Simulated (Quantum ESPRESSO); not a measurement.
# Grüneisen parameters and expansion of PbS (Fm-3m), part 3 of 6

Aim: how the vibrations of PbS shift with volume, and the expansion that follows.

Quantum ESPRESSO 7.5; DFT LDA, scalar-relativistic, plane waves, GBRV ultrasoft pseudopotentials.

So far. Step 2 (A first coarse run): The start is under -2.8 GPa at this level and looks like an insulator or semiconductor on this mesh. Step 3 (Relaxation): After the last step pw.x solved the final cell once more on a basis chosen for it, which moves the energy without moving the atoms.

The database entry behind the starting cell differs from later determinations by our own check (about 0.1 % short), so it need not match the best structure at ambient conditions.

## Step 4: Ground state at this cell

A tight ground state at this cell gives the energy of this member; its pressure is the stress at this cutoff, which can carry an offset from the finite basis.

Input file scf.in:

```
 &control
    calculation='scf',
    prefix='x',
    outdir='./tmp',
    pseudo_dir='./pseudo',
    tprnfor=.true.,
    tstress=.true.,
 /
 &system
    ibrav=0,
    nat=2,
    ntyp=2,
    ecutwfc=40.0,
    ecutrho=240.0,
    occupations='smearing',
    smearing='gaussian',
    degauss=0.002,
 /
 &electrons
    conv_thr=1.0d-12,
    mixing_beta=0.7,
    electron_maxstep=100,
 /
ATOMIC_SPECIES
 Pb    207.2000  Pb.upf
 S      32.0600  S.upf
CELL_PARAMETERS angstrom
     0.000000000    2.920312353    2.920312353
     2.920312353    0.000000000    2.920312353
     2.920312353    2.920312353    0.000000000
ATOMIC_POSITIONS crystal
 Pb     0.000000000   0.000000000   0.000000000
 S      0.500000000   0.500000000   0.500000000
K_POINTS automatic
 10 10 10 0 0 0
```

On the command line:

```bash
OMP_NUM_THREADS=1 mpirun -n 8 pw.x -nk 8 -in scf.in > scf.out
```

What it wrote:

```text
[banner, memory and clock lines left out]
Program PWSCF v.7.5

     Message from routine setup:
     using ibrav=0 with symmetry is DISCOURAGED, use correct ibrav instead

     G-vector sticks info

     bravais-lattice index     =            0
     lattice parameter (alat)  =       7.8045  a.u.
     unit-cell volume          =     336.1356 (a.u.)^3
     number of atoms/cell      =            2
     number of atomic types    =            2
     number of electrons       =        20.00
     number of Kohn-Sham states=           14
     kinetic-energy cutoff     =      40.0000  Ry
     charge density cutoff     =     240.0000  Ry
     scf convergence threshold =      1.0E-12
     mixing beta               =       0.7000
     number of iterations used =            8  plain     mixing
     Exchange-correlation=  SLA  PZ   NOGX NOGC
                           (   1   1   0   0   0   0   0)

     celldm(1)=   7.804466  celldm(2)=   0.000000  celldm(3)=   0.000000
     celldm(4)=   0.000000  celldm(5)=   0.000000  celldm(6)=   0.000000

     crystal axes: (cart. coord. in units of alat)
               a(1) = (   0.000000   0.707107   0.707107 )
               a(2) = (   0.707107   0.000000   0.707107 )
               a(3) = (   0.707107   0.707107   0.000000 )

     reciprocal axes: (cart. coord. in units 2 pi/alat)
               b(1) = ( -0.707107  0.707107  0.707107 )
               b(2) = (  0.707107 -0.707107  0.707107 )
               b(3) = (  0.707107  0.707107 -0.707107 )

     PseudoPot. # 1 for Pb read from file:
     ./pseudo/Pb.upf
     Pseudo is Ultrasoft + core correction, Zval = 14.0
     Using radial grid of  899 points,  6 beta functions with:
                l(1) =   0
                l(2) =   0
                l(3) =   1
                l(4) =   1
                l(5) =   2
                l(6) =   2
     Q(r) pseudized with  6 coefficients,  rinner =    1.000   1.000   1.000
                                                       1.000   1.000

     PseudoPot. # 2 for S  read from file:
     ./pseudo/S.upf
     Pseudo is Ultrasoft + core correction, Zval =  6.0
     Using radial grid of  907 points,  6 beta functions with:
                l(1) =   0
                l(2) =   0
                l(3) =   1
                l(4) =   1
                l(5) =   2
                l(6) =   2
     Q(r) pseudized with  8 coefficients,  rinner =    1.300   1.300   1.300
                                                       1.300   1.300

     atomic species   valence    mass     pseudopotential
     Pb               14.00   207.20000     Pb( 1.00)
     S                 6.00    32.06000     S ( 1.00)

     48 Sym. Ops., with inversion, found

   Cartesian axes

     site n.     atom                  positions (alat units)
         1        Pb     tau(   1) = (   0.0000000   0.0000000   0.0000000  )
         2        S      tau(   2) = (   0.7071068   0.7071068   0.7071068  )

     number of k points=    47  Gaussian smearing, width (Ry)=  0.0020
                       cart. coord. in units 2pi/alat
        k(    1) = (   0.0000000   0.0000000   0.0000000), wk =   0.0020000
        k(    2) = (   0.0707107   0.0707107  -0.0707107), wk =   0.0160000
        k(    3) = (   0.1414214   0.1414214  -0.1414214), wk =   0.0160000
        k(    4) = (   0.2121320   0.2121320  -0.2121320), wk =   0.0160000
        k(    5) = (   0.2828427   0.2828427  -0.2828427), wk =   0.0160000
        k(    6) = (  -0.3535534  -0.3535534   0.3535534), wk =   0.0080000
        k(    7) = (   0.1414214  -0.0000000   0.0000000), wk =   0.0120000
        k(    8) = (   0.2121320   0.0707107  -0.0707107), wk =   0.0480000
        k(    9) = (   0.2828427   0.1414214  -0.1414214), wk =   0.0480000
        k(   10) = (   0.3535534   0.2121320  -0.2121320), wk =   0.0480000
        k(   11) = (  -0.2828427  -0.4242641   0.4242641), wk =   0.0480000
        k(   12) = (  -0.2121320  -0.3535534   0.3535534), wk =   0.0480000
        k(   13) = (  -0.1414214  -0.2828427   0.2828427), wk =   0.0480000
        k(   14) = (  -0.0707107  -0.2121320   0.2121320), wk =   0.0480000
        k(   15) = (   0.0000000  -0.1414214   0.1414214), wk =   0.0240000
        k(   16) = (   0.2828427  -0.0000000   0.0000000), wk =   0.0120000
[...]
k(   40) = (   0.0000000  -0.2828427   0.4242641), wk =   0.0480000
        k(   41) = (  -0.1414214  -0.5656854   0.7071068), wk =   0.0480000
        k(   42) = (  -0.0707107  -0.4949747   0.6363961), wk =   0.0960000
        k(   43) = (   0.0000000  -0.4242641   0.5656854), wk =   0.0480000
        k(   44) = (  -0.7071068   0.1414214   0.0000000), wk =   0.0240000
        k(   45) = (  -0.1414214  -0.4242641   0.7071068), wk =   0.0480000
        k(   46) = (  -0.0707107  -0.3535534   0.6363961), wk =   0.0480000
        k(   47) = (  -0.7071068   0.2828427   0.0000000), wk =   0.0240000

     Dense  grid:    21187 G-vectors     FFT dimensions: (  40,  40,  40)

     Smooth grid:    11575 G-vectors     FFT dimensions: (  32,  32,  32)

     Check: negative core charge=   -0.000005

     Initial potential from superposition of free atoms

     starting charge      19.9982, renormalised to      20.0000

     negative rho (up, down):  1.655E-02 0.000E+00
     Starting wfcs are   13 randomized atomic wfcs +    1 random wfcs

     per-process dynamical memory:    26.6 Mb

     Self-consistent Calculation

     iteration #  1     ecut=    40.00 Ry     beta= 0.70
     Davidson diagonalization with overlap
     ethr =  1.00E-02,  avg # of iterations =  4.2

     Threshold (ethr) on eigenvalues was too large:
     Diagonalizing with lowered threshold

     Davidson diagonalization with overlap
     ethr =  5.23E-04,  avg # of iterations =  1.3

     negative rho (up, down):  1.551E-02 0.000E+00

     total energy              =    -188.15452723 Ry
     estimated scf accuracy    <       0.10231236 Ry

     iteration #  2     ecut=    40.00 Ry     beta= 0.70
     Davidson diagonalization with overlap
     ethr =  5.12E-04,  avg # of iterations =  2.0

     negative rho (up, down):  1.601E-02 0.000E+00

     total energy              =    -188.18006091 Ry
     estimated scf accuracy    <       0.08748782 Ry

     iteration #  3     ecut=    40.00 Ry     beta= 0.70
     Davidson diagonalization with overlap
     ethr =  4.37E-04,  avg # of iterations =  2.0

     negative rho (up, down):  1.593E-02 0.000E+00

     total energy              =    -188.19836694 Ry
     estimated scf accuracy    <       0.00044185 Ry

     iteration #  4     ecut=    40.00 Ry     beta= 0.70
[...]
-7.7421  -7.7421  -7.7421  -7.7331  -7.7331  -4.9400   3.0193   6.6859
     6.6859   6.6859  14.2682  14.2682  14.2682  15.5830

          k = 0.0707 0.0707-0.0707 (  1435 PWs)   bands (ev):

    -7.7416  -7.7406  -7.7406  -7.7329  -7.7329  -4.8458   2.6677   6.7163
     6.7163   6.9531  13.3088  13.6666  13.6666  15.5669

          k = 0.1414 0.1414-0.1414 (  1426 PWs)   bands (ev):

    -7.7485  -7.7485  -7.7408  -7.7207  -7.7207  -4.5738   1.8597   6.8053
     6.8053   7.5141  11.9029  12.6262  12.6262  15.5736

          k = 0.2121 0.2121-0.2121 (  1429 PWs)   bands (ev):

    -7.7601  -7.7601  -7.7403  -7.7036  -7.7036  -4.1659   0.9350   6.9390
     6.9390   8.0841  10.7115  11.6854  11.6854  16.0049

          k = 0.2828 0.2828-0.2828 (  1423 PWs)   bands (ev):

    -7.7697  -7.7697  -7.7403  -7.6895  -7.6895  -3.7343   0.1512   7.0746
     7.0746   8.5972   9.8032  11.0316  11.0316  16.4213

          k =-0.3536-0.3536 0.3536 (  1458 PWs)   bands (ev):

    -7.7733  -7.7733  -7.7404  -7.6842  -7.6842  -3.5252  -0.1816   7.1355
     7.1355   9.1018   9.1602  10.7931  10.7931  16.4220

          k = 0.1414-0.0000 0.0000 (  1427 PWs)   bands (ev):

    -7.7452  -7.7429  -7.7353  -7.7353  -7.7301  -4.8130   2.6065   6.5448
     6.5448   7.3242  12.5489  13.9497  13.9497  14.8516

          k = 0.2121 0.0707-0.0707 (  1424 PWs)   bands (ev):

    -7.7564  -7.7457  -7.7372  -7.7263  -7.7185  -4.5964   2.0504   6.4578
     6.5306   7.8114  11.4120  13.1983  13.4420  14.8771

          k = 0.2828 0.1414-0.1414 (  1424 PWs)   bands (ev):

    -7.7714  -7.7468  -7.7426  -7.7146  -7.7013  -4.2277   1.2395   6.4844
     6.6370   8.0895  10.5885  12.3196  12.6085  15.2684

          k = 0.3536 0.2121-0.2121 (  1436 PWs)   bands (ev):

    -7.7826  -7.7579  -7.7391  -7.7021  -7.6877  -3.7911   0.4401   6.6292
     6.6734   8.1342  10.1641  11.7678  11.8112  16.0034

          k =-0.2828-0.4243 0.4243 (  1446 PWs)   bands (ev):

    -7.7860  -7.7659  -7.7370  -7.6929  -7.6832  -3.4828  -0.0539   6.5206
     6.8587   8.2693   9.8701  11.2224  11.6775  16.4211

          k =-0.2121-0.3536 0.3536 (  1442 PWs)   bands (ev):

    -7.7805  -7.7678  -7.7366  -7.6907  -7.6895  -3.5550   0.0472   6.2935
     7.0836   8.5537   9.6720  10.9680  11.9613  16.4208

          k =-0.1414-0.2828 0.2828 (  1432 PWs)   bands (ev):

    -7.7682  -7.7630  -7.7378  -7.7041  -7.6966  -3.9387   0.6650   6.1557
     7.1820   8.5188  10.0213  11.1597  12.4418  16.3148

          k =-0.0707-0.2121 0.2121 (  1429 PWs)   bands (ev):

    -7.7538  -7.7533  -7.7400  -7.7214  -7.7085  -4.3679   1.4776   6.1805
     7.1085   8.0636  10.9739  11.8024  12.9844  15.9887

          k = 0.0000-0.1414 0.1414 (  1432 PWs)   bands (ev):

    -7.7430  -7.7429  -7.7419  -7.7342  -7.7222  -4.6907   2.2233   6.3892
     6.9256   7.4551  12.2171  12.7471  13.5022  15.8291

          k = 0.2828-0.0000 0.0000 (  1435 PWs)   bands (ev):

    -7.7799  -7.7533  -7.7222  -7.7171  -7.7171  -4.4343   1.9326   6.1837
     6.1837   7.8432  11.0179  13.8316  13.8316  13.8957

          k = 0.3536 0.0707-0.0707 (  1431 PWs)   bands (ev):

[...]
k = 0.4243 0.1414-0.1414 (  1429 PWs)   bands (ev):

[...]
k =-0.2121-0.4950 0.4950 (  1437 PWs)   bands (ev):

[...]
k =-0.1414-0.4243 0.4243 (  1444 PWs)   bands (ev):

[...]
k =-0.0707-0.3536 0.3536 (  1438 PWs)   bands (ev):

[...]
k = 0.0000-0.2828 0.2828 (  1430 PWs)   bands (ev):

[...]
k = 0.4243 0.0000-0.0000 (  1435 PWs)   bands (ev):

[...]
k = 0.4950 0.0707-0.0707 (  1429 PWs)   bands (ev):

[...]
k =-0.1414-0.5657 0.5657 (  1440 PWs)   bands (ev):

[...]
k =-0.0707-0.4950 0.4950 (  1445 PWs)   bands (ev):

[...]
k =-0.0000-0.4243 0.4243 (  1448 PWs)   bands (ev):

[...]
k = 0.5657-0.0000 0.0000 (  1423 PWs)   bands (ev):

[...]
k =-0.0707-0.6364 0.6364 (  1433 PWs)   bands (ev):

[...]
k = 0.0000-0.5657 0.5657 (  1432 PWs)   bands (ev):

[...]
k =-0.7071 0.0000 0.0000 (  1428 PWs)   bands (ev):

[...]
k = 0.2828 0.1414 0.0000 (  1427 PWs)   bands (ev):

[...]
k = 0.3536 0.2121-0.0707 (  1430 PWs)   bands (ev):

[...]
k =-0.2828-0.4243 0.5657 (  1439 PWs)   bands (ev):

[...]
k =-0.2121-0.3536 0.4950 (  1442 PWs)   bands (ev):

[...]
k = 0.4243 0.1414-0.0000 (  1431 PWs)   bands (ev):

[...]
k =-0.2121-0.4950 0.6364 (  1444 PWs)   bands (ev):

[...]
k =-0.1414-0.4243 0.5657 (  1435 PWs)   bands (ev):

[...]
k =-0.0707-0.3536 0.4950 (  1440 PWs)   bands (ev):

[...]
k = 0.0000-0.2828 0.4243 (  1433 PWs)   bands (ev):

    -7.8120  -7.7480  -7.7343  -7.7009  -7.6949  -3.5536   0.6323   5.0438
[...]
k =-0.1414-0.5657 0.7071 (  1439 PWs)   bands (ev):

    -7.8915  -7.7622  -7.7153  -7.6812  -7.6745  -3.2255   1.1356   4.4087
[...]
k =-0.0707-0.4950 0.6364 (  1438 PWs)   bands (ev):

    -7.8886  -7.7512  -7.7228  -7.6905  -7.6707  -3.0319   0.9030   3.9941
[...]
k = 0.0000-0.4243 0.5657 (  1441 PWs)   bands (ev):

    -7.8655  -7.7380  -7.7292  -7.7060  -7.6751  -3.0348   0.6180   4.1120
     5.2892   7.4578  11.3676  13.0971  13.8215  16.1214

          k =-0.7071 0.1414 0.0000 (  1428 PWs)   bands (ev):

    -7.9166  -7.7649  -7.7101  -7.6778  -7.6668  -2.9850   1.3058   3.5636
     5.0781   6.0867  12.8142  13.5479  14.4787  15.2228

          k =-0.1414-0.4243 0.7071 (  1452 PWs)   bands (ev):

    -7.8619  -7.7375  -7.7359  -7.7024  -7.6749  -3.1283   0.6830   4.6744
     4.7571   7.6879  11.1963  13.2904  13.4714  16.3130

          k =-0.0707-0.3536 0.6364 (  1434 PWs)   bands (ev):

    -7.8669  -7.7375  -7.7206  -7.7200  -7.6707  -3.0131   0.6633   4.4300
     4.5472   7.9620  10.9457  13.4857  13.5928  16.4194

          k =-0.7071 0.2828 0.0000 (  1436 PWs)   bands (ev):

    -7.8838  -7.7390  -7.7283  -7.7057  -7.6668  -2.9584   0.8686   3.9712
     4.5405   7.5934  11.5306  13.3247  13.9469  16.3943

     the Fermi energy is     9.1310 ev

!    total energy              =    -188.19857941 Ry
     estimated scf accuracy    <          2.7E-13 Ry
     smearing contrib. (-TS)   =      -0.00000284 Ry
     internal energy E=F+TS    =    -188.19857657 Ry

     The total energy is F=E-TS. E is the sum of the following terms:
     one-electron contribution =     -34.28974177 Ry
     hartree contribution      =      30.59844527 Ry
     xc contribution           =     -71.54699466 Ry
     ewald contribution        =    -112.96028540 Ry

     convergence has been achieved in  17 iterations

     negative rho (up, down):  1.615E-02 0.000E+00

     Forces acting on atoms (cartesian axes, Ry/au):

     atom    1 type  1   force =    -0.00000000    0.00000000   -0.00000000
     atom    2 type  2   force =     0.00000000    0.00000000    0.00000000

     Total force =     0.000000     Total SCF correction =     0.000000

     Computing stress (Cartesian axis) and pressure

     negative rho (up, down):  1.615E-02 0.000E+00
          total   stress  (Ry/bohr**3)                   (kbar)     P=        0.17
   0.00000115  -0.00000000  -0.00000000            0.17       -0.00       -0.00
  -0.00000000   0.00000115  -0.00000000           -0.00        0.17       -0.00
  -0.00000000  -0.00000000   0.00000115           -0.00       -0.00        0.17

     XML data file, charge density, pseudopotentials, collected wavefunctions
```

Run time: 4.6 s. Hardware: 8 MPI ranks of Arm Neoverse V2, shared host; 36 s of CPU time.

On a basis chosen for the relaxed cell the pressure is 0.017 GPa, small enough for phonons.

(Continued in part 4 of 6.)

[Logs are printed without paths, hosts, clocks, repeated set-up lines and the standing remarks that a program may print on its own settings, such as how far it seeks lower states.]

[Hosts, paths, dates, database ids (printed as entryN), source tags and the programs' standing remarks are cut or masked in the printed files.]

[A step with changed settings may run another functional than the one named; its input shows which.]

[Of the runs on displaced cells, only some may be shown.]
